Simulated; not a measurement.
## VInS3 (model cell, started as cubic perovskite with V in the octahedra): following an unstable mode

Aim: this structure of VInS3 (model cell, started as cubic perovskite with V in the octahedra) is to be tested for unstable modes, and one is followed downhill.

Program: an electronic-structure code. Level of theory: DFT PBEsol, scalar-relativistic, plane waves, PAW; PAW set soft_1. Results are calculated unless marked as measured.

The structure was built from a prototype and need not be the compound's stable phase.

## 1. The starting structure

It takes space group Pm-3m (No. 221, cubic). The conventional cell has a = 4.579 Å, b = 4.579 Å, c = 4.579 Å, α = 90.00°, β = 90.00°, γ = 90.00°. Nearest to In lie 12 S at 3.24 Å. Nearest to V lie 6 S at 2.29 Å. S has 2 V at 2.29 Å and 4 In at 3.24 Å nearest. Farther neighbours and most contacts between anions are not listed.

## 2. Phonons on a q mesh

The cell comes from relaxations at this level that are not shown. Stability and thermal properties need the whole zone. Linear response on a 4×4×4 q mesh gives force constants as far as a supercell of that size would.

Contents of input.yaml:

```yaml
crystal:
  lattice:
    - [4.5791567302, 0.0, 0.0]
    - [0.0, 4.5791567302, 0.0]
    - [0.0, 0.0, 4.5791567302]
  atoms:
    - { symbol: In, position: [0.0, 0.0, 0.0] }
    - { symbol: V, position: [0.5, 0.5, 0.5] }
    - { symbol: S, position: [0.5, 0.5, 0.0] }
    - { symbol: S, position: [0.5, 0.0, 0.5] }
    - { symbol: S, position: [0.0, 0.5, 0.5] }
kpoints:
  mp_grid: { grid: [8, 8, 8] }
hamiltonian:
  xc: pbesol
  pseudopotentials: { kind: paw, paw: { folder: soft_1 }, xc_functional: pbe }
scf:
  occupations: { method: methfessel_paxton, width: 0.2 }
output:
  eigenvalues: true
phonons:
  method: dfpt
  qmesh: [4, 4, 4]
  temperatures: { t_max: 1000, t_step: 50 }
  qpath:
    path:
      - [[0.0, 0.0, 0.0], [0.0, 0.5, 0.0], [0.5, 0.5, 0.0], [0.0, 0.0, 0.0], [0.5, 0.5, 0.5], [0.0, 0.5, 0.0]]
      - [[0.5, 0.5, 0.5], [0.5, 0.5, 0.0]]
    npoints: 10
```

Started as:

```
$ dft run input.yaml --threads 4 --pin off --max-ram 16384MiB --backend cpu --events-out ev --progress --plain --runs-dir out
```

Numbers of over 12 decimals in the logs are rounded to 6 here.

Log:

```text
Engine: dft, aarch64-unknown-linux-gnu
Pseudopotentials: kind: paw
Pseudopotential: In, paw, valence charge 13, recommended cutoff 420 eV (normal), soft_1/In.paw
Pseudopotential: V, paw, valence charge 13, recommended cutoff 420 eV (normal), soft_1/V.paw
Pseudopotential: S, paw, valence charge 6, recommended cutoff 420 eV (normal), soft_1/S.paw
Functional definition: PBEsol
  exchange = pbesol_x
  correlation = pbesol_c
Crystal: 5 atoms, lattice volume = 96.019 Å³
Basis set: ecut = 420 eV, 1863 PW (Γ), exchange–correlation on 64×64×64 points (8 copies of the dense FFT grid, shifted against one another)
Bands: 27, of which v1, the nominal top of the filled ones, is band 22 counted from 1 (21 counted from 0)
Symmetry: 48 space group operations
k-points: 35 of 512
Non-local potential: In, projectors of the file, l = 0: 2, l = 1: 2, l = 2: 2, l = 3: 1
Non-local potential: V, projectors of the file, l = 0: 3, l = 1: 2, l = 2: 3, l = 3: 1
Non-local potential: S, projectors of the file, l = 0: 2, l = 1: 2, l = 2: 1
PAW form: soft (Blöchl's): semilocal exchange-correlation on the pseudo side does not see the compensation charge
PAW frozen core: In, regenerated for the run's functional, and the local potential with it (the file was generated under x = pbe(κ = 0.804, μ = 0.219515), c = pbe(β = 0.066725))
PAW frozen core: V, regenerated for the run's functional, and the local potential with it (the file was generated under x = pbe(κ = 0.804, μ = 0.219515), c = pbe(β = 0.066725))
PAW frozen core: S, regenerated for the run's functional, and the local potential with it (the file was generated under x = pbe(κ = 0.804, μ = 0.219515), c = pbe(β = 0.066725))
PAW one-centre angular grid: In, 590 points (default); XC on 64 Gauss nodes
PAW one-centre angular grid: V, 590 points (default); XC on 64 Gauss nodes
PAW one-centre angular grid: S, 110 points (default); XC on 64 Gauss nodes
Initial density: superposition of atomic densities (chi_scale 0.1, normalization cell, long waves kept (reshape's long-wave potential 0.00 eV rms))
Initial wavefunctions: pseudopotential atomic-orbital guess
Functional: x = pbesol(κ = 0.804, μ = 0.123457), c = pbesol(β = 0.046)
SCF iter   1: F=—  HF=-11068.973042 eV  |F-HF|=—  |Δ(HF+E_count)|=         —  Δρ=1.11e-1  dr2=2.20e1  ethr=3.10e-3  ⟨swp⟩=7.8  Hψ=10026  notcnv=0  defer=2
automatic band count: the SCF goes on with 32 bands, as 27 were too few: the levels above may hold too much charge
preconditioner: auto → Kerker (q_TF=auto, 2.396 Å⁻¹)  [metal: Δε(μ)=0.013 eV  Ē_g=11.199 eV  σ=0.200 eV  W_gap=0.05  n_scr=26 (ndim 8)  ℏωp=22.7 eV  f_vac=0.000  D(μ)=5.23/eV (n_scr^D=56)]
SCF iter   2: F=—  HF=-11067.981142 eV  |F-HF|=—  |Δ(HF+E_count)|=   9.92e-1  S|Δr|=    0.00e0  Δρ=5.73e-2  dr2=6.55e0  ethr=3.10e-3  ⟨swp⟩=2.0  Hψ=1505  notcnv=0  defer=27
SCF iter   3: F=—  HF=-11067.479265 eV  |F-HF|=—  |Δ(HF+E_count)|=   5.02e-1  S|Δr|=    0.00e0  Δρ=1.06e-2  dr2=2.31e-1  ethr=3.10e-3  ⟨swp⟩=2.1  Hψ=1394  notcnv=0  defer=25
SCF iter   4: F=—  HF=-11067.465297 eV  |F-HF|=—  |Δ(HF+E_count)|=   1.40e-2  S|Δr|=    0.00e0  Δρ=3.11e-3  dr2=9.35e-3  ethr=5.26e-4  ⟨swp⟩=1.1  Hψ=1395  notcnv=0  defer=63
SCF iter   5: F=—  HF=-11067.464607 eV  |F-HF|=—  |Δ(HF+E_count)|=   6.90e-4  S|Δr|=    0.00e0  Δρ=9.83e-4  dr2=1.22e-3  ethr=2.12e-5  ⟨swp⟩=1.6  Hψ=1133  notcnv=0  defer=63
SCF iter   6: F=—  HF=-11067.464524 eV  |F-HF|=—  |Δ(HF+E_count)|=   8.25e-5  S|Δr|=    0.00e0  Δρ=4.27e-4  dr2=2.21e-4  ethr=2.78e-6  ⟨swp⟩=2.1  Hψ=1420  notcnv=0  defer=63
SCF iter   7: F=—  HF=-11067.464506 eV  |F-HF|=—  |Δ(HF+E_count)|=   1.83e-5  S|Δr|=    0.00e0  Δρ=1.01e-4  dr2=1.17e-5  ethr=5.03e-7  ⟨swp⟩=1.9  Hψ=1226  notcnv=0  defer=63
SCF iter   8: F=—  HF=-11067.464497 eV  |F-HF|=—  |Δ(HF+E_count)|=   8.60e-6  S|Δr|=    0.00e0  Δρ=2.59e-5  dr2=9.69e-7  ethr=2.65e-8  ⟨swp⟩=2.1  Hψ=1599  notcnv=0  defer=63
SCF iter   9: F=—  HF=-11067.464503 eV  |F-HF|=—  |Δ(HF+E_count)|=   5.96e-6  S|Δr|=    0.00e0  Δρ=3.63e-6  dr2=1.60e-8  ethr=2.20e-9  ⟨swp⟩=1.6  Hψ=1149  notcnv=0  defer=63
SCF iter  10: F=—  HF=-11067.464503 eV  |F-HF|=—  |Δ(HF+E_count)|=   1.41e-9  S|Δr|=    0.00e0  Δρ=7.27e-7  dr2=9.19e-10  ethr=3.63e-11  ⟨swp⟩=2.3  Hψ=1604  notcnv=0  defer=63
[...]
SCF 1 converged in 12 iterations: F = -11067.464503 eV  dr2 = 1.46e-12
  greatest PAW one-centre occupation: 1.000 electrons in one spin orbital (limit 2), on the V atom at site 1 (counted from 0), in its partial waves of l = 0
Initial density: read from a saved state, or passed on in memory by an earlier SCF of this step, an earlier step, the calling program or the single point that the run made first
[...]
SCF iter   1: F=—  HF=-11067.464505 eV  |F-HF|=—  |Δ(HF+E_count)|=         —  Δρ=3.65e-6  dr2=2.31e-8  ethr=1.82e-6  ⟨swp⟩=3.2  Hψ=6850  notcnv=0
eigensolver tolerance schedule: the retry pair's looser diagonalisation over-reported the residual by 34557.02 of it (diagonalisation noise at an unbounded share of the residual, at the tolerance the schedule requests for it); recorded, not acted on — ethr = c·dr2/N_el stays at c = 1.0e-1
preconditioner: auto → Kerker (q_TF=auto, 2.396 Å⁻¹)  [metal: Δε(μ)=0.009 eV  Ē_g=9.034 eV  σ=0.200 eV  W_gap=0.04  n_scr=26 (ndim 8)  ℏωp=22.7 eV  f_vac=0.000  D(μ)=4.95/eV (n_scr^D=32)]
SCF iter   2: F=—  HF=-11067.464503 eV  |F-HF|=—  |Δ(HF+E_count)|=   1.32e-6  S|Δr|=    0.00e0  Δρ=2.02e-6  dr2=6.39e-9  ethr=5.26e-11  ⟨swp⟩=4.0  Hψ=2596  notcnv=0
SCF iter   3: F=—  HF=-11067.464503 eV  |F-HF|=—  |Δ(HF+E_count)|=  2.53e-10  S|Δr|=    0.00e0  Δρ=1.27e-6  dr2=2.64e-9  ethr=1.45e-11  ⟨swp⟩=1.0  Hψ=945  notcnv=0
SCF iter   4: F=—  HF=-11067.464503 eV  |F-HF|=—  |Δ(HF+E_count)|=  1.46e-10  S|Δr|=    0.00e0  Δρ=6.27e-7  dr2=6.71e-10  ethr=6.00e-12  ⟨swp⟩=1.0  Hψ=946  notcnv=0
SCF iter   5: F=—  HF=-11067.464503 eV  |F-HF|=—  |Δ(HF+E_count)|=  1.46e-11  S|Δr|=    0.00e0  Δρ=5.37e-7  dr2=4.95e-10  ethr=1.52e-12  ⟨swp⟩=1.1  Hψ=947  notcnv=0
SCF iter   6: F=—  HF=-11067.464503 eV  |F-HF|=—  |Δ(HF+E_count)|=  2.91e-11  S|Δr|=    0.00e0  Δρ=2.37e-7  dr2=1.01e-10  ethr=1.13e-12  ⟨swp⟩=1.0  Hψ=945  notcnv=0
SCF iter   7: F=—  HF=-11067.464503 eV  |F-HF|=—  |Δ(HF+E_count)|=  5.46e-12  S|Δr|=    0.00e0  Δρ=9.42e-8  dr2=1.66e-11  ethr=1.00e-12  ⟨swp⟩=1.0  Hψ=945  notcnv=0
SCF iter   8: F=—  HF=-11067.464503 eV  |F-HF|=—  |Δ(HF+E_count)|=  1.82e-12  S|Δr|=    0.00e0  Δρ=2.18e-7  dr2=8.21e-11  ethr=1.00e-12  ⟨swp⟩=2.2  Hψ=1648  notcnv=0  recentre
[...]
WARN: eigensolver did not converge in 5 slots of this pass, the one above among them; of largest residual over every band (k=4): 1 band(s) unlocked (lowest unlocked band 31, counted from 0; max residual 1.42e-5 eV among the unlocked bands, 1.42e-5 eV over every band); of lowest unlocked band (k=4): band 31
NSCF: frozen V_eff on 125 k-points
DFPT response loops at q = (0, 0, 0) (fractional): preconditioner auto → Kerker (q_TF=auto, 2.396 Å⁻¹) (partly filled bands, converged f_vac=0.000); β = 1.00, the filter's whole step (`scf.mixing.beta` (0.50) is not read by the response loops under this deck's `scf.mixing.preconditioner`; to damp them name `kerker` or `kerker_dos`, under which they read `scf.mixing.beta`, and type it under 1.00, their step now; both keys bind the ground state too); Broyden in place of MSR1
NSCF: frozen V_eff on 400 k-points
DFPT response loops at q = (0, 0, 0.25) (fractional): mixed as the last ones told, above
NSCF: frozen V_eff on 250 k-points
DFPT response loops at q = (0, 0, -0.5) (fractional): mixed as the last ones told, above
NSCF: frozen V_eff on 640 k-points
DFPT response loops at q = (0, 0.25, 0.25) (fractional): mixed as the last ones told, above
NSCF: frozen V_eff on 400 k-points
DFPT response loops at q = (0, 0.25, -0.5) (fractional): mixed as the last ones told, above
NSCF: frozen V_eff on 250 k-points
DFPT response loops at q = (0, -0.5, -0.5) (fractional): mixed as the last ones told, above
NSCF: frozen V_eff on 1024 k-points
DFPT response loops at q = (0.25, 0.25, 0.25) (fractional): mixed as the last ones told, above
NSCF: frozen V_eff on 640 k-points
DFPT response loops at q = (0.25, 0.25, -0.5) (fractional): mixed as the last ones told, above
NSCF: frozen V_eff on 400 k-points
DFPT response loops at q = (0.25, -0.5, -0.5) (fractional): mixed as the last ones told, above
NSCF: frozen V_eff on 250 k-points
DFPT response loops at q = (-0.5, -0.5, -0.5) (fractional): mixed as the last ones told, above
SCF converged after 12 iterations
Stability not checked: this state was not tested for a lower state beside it, because cold or Methfessel-Paxton smearing, or corrected tetrahedra, fill the levels in a way that the test cannot read (fill_not_monotonic; see scf.lower_state_search)
Free energy (F): -11067.464503 eV
Harris-Foulkes:  -11067.464503 eV  (|F-HF|=3.64e-12)
Internal energy: -11067.445656 eV  (E = F + TS)
E sigma→0 (E₀):  -11067.459791 eV
Entropy (-TS):   -0.018847 eV (-3.769 meV/atom)
Fermi energy:    8.750439 eV
--- Per-component energies (eV) ---
  E_band       = -249.840573
  E_kinetic    = 827.299031
  E_local      = -2936.281243  (includes V_loc(G=0)·N_el)
  E_nonlocal   = 514.295107
  E_hartree    = 1168.867736
  E_xc         = -520.904225
  E_vxc        = -483.332872  (∫ρ·V_xc dr)
  E_paw        = -7008.401448  (= ΣΔE_a)
  E_vpaw       = -509.557141  (= ΣTr[D̂ρ^β])
  E_aug_tail   = 0.001108  (compensation charges beyond the density's cutoff)
  E_ewald      = -3112.893153
  E_core_change = 0.571431  (= ΣΔE_core)
  E_smearing   = -0.018847  (= −TS)
  E_closure    = -0.000000  (closes the sum)
  Σ components = -11067.464503   (vs F -11067.464503, Δ=0.00e0)
--- Band table (eV; the first three rows and the last of 35) ---
  k-point 0: bands = [... 18 lower, 7.4046, 7.8562, 7.8562, 7.8562, 8.1432, 8.1432, 8.1432, 9.3319, ... 6 higher]
  k-point 1: bands = [... 18 lower, 7.3028, 7.7559, 7.8610, 7.8936, 7.8936, 8.6144, 8.6144, 9.3387, ... 6 higher]
  k-point 2: bands = [... 18 lower, 7.0781, 7.8728, 7.9704, 7.9704, 7.9916, 9.2363, 9.2363, 9.3514, ... 6 higher]
  k-point 34: bands = [... 18 lower, 5.2562, 9.0711, 9.0711, 9.0711, 9.6338, 9.6338, 9.6338, 14.2089, ... 6 higher]
--- Phonons (Γ-DFPT): 4 representative perturbations + reference (Σ response iterations 12) ---
  ASR residual: 1.442e-5 → 0.000e0 eV/Å²; symmetrization residual: 8.138e-6 eV/Å²
  ASR residual per site (eV/Å²): 1.44e-5 1.13e-5 8.32e-6 8.32e-6 8.32e-6
  Γ frequencies (cm⁻¹): -76.80 -76.80 -76.80 0.00 0.00 0.00 58.48 58.48 58.48 71.36 71.36 71.36 331.87 331.87 331.87
--- Phonons (arbitrary-q DFPT): 10 irreducible q on the 4×4×4 mesh ---
  q = [0.0000, 0.0000, 0.0000] (star 1, of the zone-centre solve; hermiticity 1.61e-6, symmetrization 5.05e-12): -76.80 -76.80 -76.80 0.00 0.00 0.00 58.48 58.48 58.48 71.36 71.36 71.36 331.87 331.87 331.87
  q = [0.0000, 0.0000, 0.2500] (star 6, 9 solved perturbations in 1560 linear systems a pass and spin channel, the states on 200 of 512 k-point pairs; hermiticity 1.51e-6, symmetrization 1.29e-12): -132.35 -65.22 -65.22 18.08 18.08 22.94 32.38 32.38 42.48 88.03 88.03 94.96 321.53 321.53 343.96
  q = [0.0000, 0.0000, -0.5000] (star 3, 9 solved perturbations in 975 linear systems a pass and spin channel, the states on 125 of 512 k-point pairs; hermiticity 1.65e-6, symmetrization 5.11e-8): -68.25 -68.25 -11.96 -11.96 23.18 23.18 30.02 98.53 102.87 129.01 129.01 180.34 303.14 303.14 382.35
  q = [0.0000, 0.2500, 0.2500] (star 12, 9 solved perturbations in 2460 linear systems a pass and spin channel, the states on 320 of 512 k-point pairs; hermiticity 1.36e-6, symmetrization 1.83e-13): -125.44 -97.36 -85.28 -82.12 11.30 25.06 30.13 70.36 82.18 97.07 101.89 152.02 309.58 319.58 362.87
  q = [0.0000, 0.2500, -0.5000] (star 12, 15 solved perturbations on 200 of 512 k-point pairs; hermiticity 9.41e-7, symmetrization 2.86e-7): -109.47 -107.37 -95.86 -31.03 9.57 30.13 72.92 97.33 108.39 121.68 184.84 192.04 289.77 290.38 393.36
  q = [0.0000, -0.5000, -0.5000] (star 3, 9 solved perturbations in 975 linear systems a pass and spin channel, the states on 125 of 512 k-point pairs; hermiticity 2.07e-6, symmetrization 1.43e-7): -157.31 -108.78 -45.33 -45.33 21.40 103.45 103.45 113.56 113.56 137.72 198.17 198.17 210.19 268.32 411.42
  q = [0.2500, 0.2500, 0.2500] (star 8, 4 solved perturbations in 1376 linear systems a pass and spin channel, the states on 512 of 512 k-point pairs; hermiticity 1.15e-6, symmetrization 1.79e-12): -111.75 -111.75 -96.05 -65.06 -30.42 -30.42 90.08 103.25 103.25 148.34 148.34 156.44 318.45 318.45 385.32
  q = [0.2500, 0.2500, -0.5000] (star 12, 9 solved perturbations in 2460 linear systems a pass and spin channel, the states on 320 of 512 k-point pairs; hermiticity 8.49e-7, symmetrization 1.19e-7): -112.67 -111.12 -110.49 -57.24 -23.45 -5.20 95.39 105.28 149.23 181.43 184.15 200.21 271.58 298.87 413.50
  q = [0.2500, -0.5000, -0.5000] (star 6, 9 solved perturbations in 1560 linear systems a pass and spin channel, the states on 200 of 512 k-point pairs; hermiticity 1.40e-6, symmetrization 1.79e-7): -157.00 -118.25 -118.25 -28.14 -28.14 18.34 79.92 99.68 181.87 181.87 200.48 200.48 207.67 261.90 432.99
  q = [-0.5000, -0.5000, -0.5000] (star 1, 4 solved perturbations in 350 linear systems a pass and spin channel, the states on 125 of 512 k-point pairs; hermiticity 2.40e-6, symmetrization 2.10e-8): -170.04 -170.04 -156.45 -156.45 -156.45 14.48 14.48 14.48 193.77 193.77 193.77 206.33 206.33 206.33 447.37
  sum rule: each row above includes the acoustic sum rule's correction from the zone centre's row sums; it moved no ω² by more than (0.27 cm⁻¹)²
  mesh force constants: q→R imaginary residual 8.96e-19; ASR residual 1.442e-5 → 0.000e0 eV/Å²; symmetrization residual 3.997e-15 eV/Å²
  interpolated dispersion: 62 rows × 15 modes
  density of states and harmonic sums: on the 16×16×16 q-mesh, interpolated from the force constants of a 4×4×4 supercell (no non-analytic term)
  largest difference from the sums on the solved wave vectors: F 4.12e-2 eV, S 6.20e-5 and C_V 2.07e-5 eV/K
  zero-point energy: 0.106143 eV/cell   skipped modes (ω ≤ 0): 798, of them read as no rigid motion or as one in doubt: 795 (4.912e0 modes/cell left out, lowest -170.04 cm⁻¹)   left out of the sums: 3.28e-1 of the cell's modes: C_V's classical limit lies that fraction below 3 k_B per atom; for a crystal, a wire or a layer, F and S can be off by more, and a phonons.interpolated_qmesh denser along its periods is the remedy for the sampling
```

It took 18 min on 4 threads of Arm Neoverse V1, shared host; peak memory 3.4 GiB; 70 min of CPU time.

The column dr2 measures how far the density is from self-consistency, as an energy; F and HF (Harris–Foulkes) agree once it is small.

This run has no spin polarisation, although V can carry a moment.

Numbers from this step:

```yaml
volume_per_atom: 19.20 Å³
gap_on_the_k_mesh: 0 eV
sum_rule_residual_before_enforcement: 1.44e-5 eV/Å²
lowest_frequency_on_the_path: -170.0 cm⁻¹
point_group: m-3m
highest_frequency_on_the_path_or_at_a_solved_wavevector: 447.5 cm⁻¹
highest_optical_mode_at_the_zone_centre_no_lo_to_term: 331.9 cm⁻¹
lowest_optical_zone_centre_mode: -76.8 cm⁻¹
lowest_mode_on_the_q_mesh_acoustic_modes_at_gamma_apart: -170.0 cm⁻¹
```

Frequencies (cm⁻¹) solved at each irreducible wavevector; negative means imaginary. Frequencies by wavevector, by row:

| q in reciprocal lattice units | star | mode 1 | mode 2 | mode 3 | mode 4 | mode 13 | mode 14 | mode 15 |
| --- | --- | --- | --- | --- | --- | --- | --- | --- |
| 0 0 0 | 1 | -76.8 | -76.8 | -76.8 | 0 | 331.9 | 331.9 | 331.9 |
| 0 0 0.25 | 6 | -132.3 | -65.2 | -65.2 | 18.1 | 321.5 | 321.5 | 344 |
| 0 0 -0.5 | 3 | -68.2 | -68.2 | -12 | -12 | 303.1 | 303.1 | 382.4 |
| 0 0.25 0.25 | 12 | -125.4 | -97.4 | -85.3 | -82.1 | 309.6 | 319.6 | 362.9 |
| 0 0.25 -0.5 | 12 | -109.5 | -107.4 | -95.9 | -31 | 289.8 | 290.4 | 393.4 |
| 0 -0.5 -0.5 | 3 | -157.3 | -108.8 | -45.3 | -45.3 | 210.2 | 268.3 | 411.4 |
| 0.25 0.25 0.25 | 8 | -111.8 | -111.8 | -96 | -65.1 | 318.4 | 318.4 | 385.3 |
| 0.25 0.25 -0.5 | 12 | -112.7 | -111.1 | -110.5 | -57.2 | 271.6 | 298.9 | 413.5 |
| 0.25 -0.5 -0.5 | 6 | -157 | -118.2 | -118.2 | -28.1 | 207.7 | 261.9 | 433 |
| -0.5 -0.5 -0.5 | 1 | -170 | -170 | -156.4 | -156.4 | 206.3 | 206.3 | 447.4 |

Interpolated from a 4×4×4 q mesh. Phonon branches along the path, in cm⁻¹:

| point | branch 1 | branch 2 | branch 3 | branch 4 | branch 12 | branch 13 | branch 14 | branch 15 |
| --- | --- | --- | --- | --- | --- | --- | --- | --- |
| Γ | -77 | -77 | -77 | 0 | 71 | 332 | 332 | 332 |
| halfway | -132 | -65 | -65 | 18 | 95 | 322 | 322 | 344 |
| X | -68 | -68 | -12 | -12 | 180 | 303 | 303 | 382 |
| halfway | -110 | -107 | -96 | -31 | 192 | 290 | 290 | 393 |
| M | -157 | -109 | -45 | -45 | 198 | 210 | 268 | 411 |
| halfway | -125 | -97 | -85 | -82 | 152 | 310 | 320 | 363 |
| Γ | -77 | -77 | -77 | 0 | 71 | 332 | 332 | 332 |
| halfway | -112 | -112 | -96 | -65 | 156 | 318 | 318 | 385 |
| R | -170 | -170 | -156 | -156 | 206 | 206 | 206 | 447 |
| halfway | -113 | -111 | -110 | -57 | 200 | 272 | 299 | 414 |
| X | -68 | -68 | -12 | -12 | 180 | 303 | 303 | 382 |
| jump to R | -170 | -170 | -156 | -156 | 206 | 206 | 206 | 447 |
| halfway | -157 | -118 | -118 | -28 | 200 | 208 | 262 | 433 |
| M | -157 | -109 | -45 | -45 | 198 | 210 | 268 | 411 |

Symmetry leaves 10 wavevectors to solve. The lowest mode among them, the acoustic zeros apart, lies at q = (-0.5, -0.5, -0.5) and is imaginary, 170.0i cm⁻¹, so the energy falls along it.

[end of part 1 of 3]

[Logs are printed without paths, hosts, clocks, repeated set-up lines and the standing remarks that a program may print on its own settings, such as how far it seeks lower states.]

[Hosts, paths, dates, database ids (printed as entryN), source tags and the programs' standing remarks are cut or masked in the printed files.]
